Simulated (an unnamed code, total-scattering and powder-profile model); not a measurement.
## Cell from a noisy scan: LiCa4N3

Simulated profile: kinematic lines, pseudo-Voigt shape with a Gaussian part from the instrument and a Lorentzian part 0.9λ/(D cos θ) + 4ε tan θ from the sample; no absorption or asymmetry.

Set-up: Co Kα1+Kα2 X-rays, λ = 1.789 Å (Kα1); 10° to 80° in steps of 0.02°; instrument width H² = U tan²θ + V tan θ + W with U = 0.0113, V = -0.00196, W = 0.00694 deg²; strongest peak 3000 counts, Poisson noise, background 1 % of it at low angle. The phase is pure LiCa4N3. The structure is made up (other elements in a known structure type) and was relaxed with DFT (PBE) in that symmetry; it need not be stable. Peaks picked from the smoothed scan:

```tsv
2θ (°)	height	FWHM (°)
10.972	1.4	0.096
22.058	3.7	0.103
29.588	38.9	0.121
30.288	65.9	0.125
32.956	1.7	0.090
33.327	8.5	0.129
34.826	100.0	0.133
39.448	64.1	0.141
42.127	5.8	0.151
44.955	31.9	0.155
48.034	48.6	0.157
51.239	5.1	0.093
52.041	87.2	0.116
61.005	2.8	0.095
61.400	5.4	0.080
61.704	5.4	0.121
63.210	3.6	0.135
64.146	12.6	0.109
64.293	6.3	0.067
67.210	9.4	0.111
67.376	4.5	0.075
69.389	2.7	0.114
71.171	34.9	0.106
71.342	16.0	0.083
73.472	15.1	0.179
76.051	1.0	0.153
```

Picked widths are read at half the prominence, so those of peaks with close neighbours or at the end of the range are artefacts. Some picked peaks are Kα2 partners.

Q: What cell do the peaks give, and how far can it be trusted?

On hexagonal axes (1/d² = 4(h² + hk + k²)/(3a²) + l²/c²) the peaks free of neighbours at other d are 22.058° = 006, 29.588° = 101, 30.288° = 012, 33.327° = 009, 34.826° = 015, 39.448° = 107, 42.127° = 018, 44.955° = 0 0 12, 48.034° = 1 0 10, 51.239° = 0 1 11, 52.041° = 110, 61.005° = 021, 64.146° = 205, 67.210° = 027, 71.171° = 1 1 12. Least squares on the picked positions gives a = 4.0779 Å, c = 28.0740 Å, r.m.s. 0.0060° in 2θ. The other picked peaks are weak, overlap or lie at the end of the range, and are left out of the fit. Where Kα1 and Kα2 aren't resolved the maximum lies above the Kα1 position, which biases the cell low.

The simulation used a = 4.0781 Å, c = 28.0778 Å in R-3m, with an ideal sample; 29 lines above 0.2 % of the strongest lie in the range and 26 maxima were picked. The fitted edges miss the true ones by up to 0.0038 Å.

All indices obey -h+k+l=3n, so the lattice is rhombohedrally centred (R). The space group sets no further condition on zones or rows. Absences alone leave R3, R-3, R32, R3m and R-3m; intensities must choose among them.

Measured cost: 29 s on 4 threads of Intel Xeon Platinum 8581C at 2.30GHz (Emerald Rapids), shared host (unnamed code, cell relaxation, PBE, LiCa4N3, 8 atoms, k-mesh 7×7×7, cutoff 420 eV).

[Logs are printed without paths, hosts, clocks, repeated set-up lines and the standing remarks that a program may print on its own settings, such as how far it seeks lower states.]

[A formula made up here can match a known compound.]
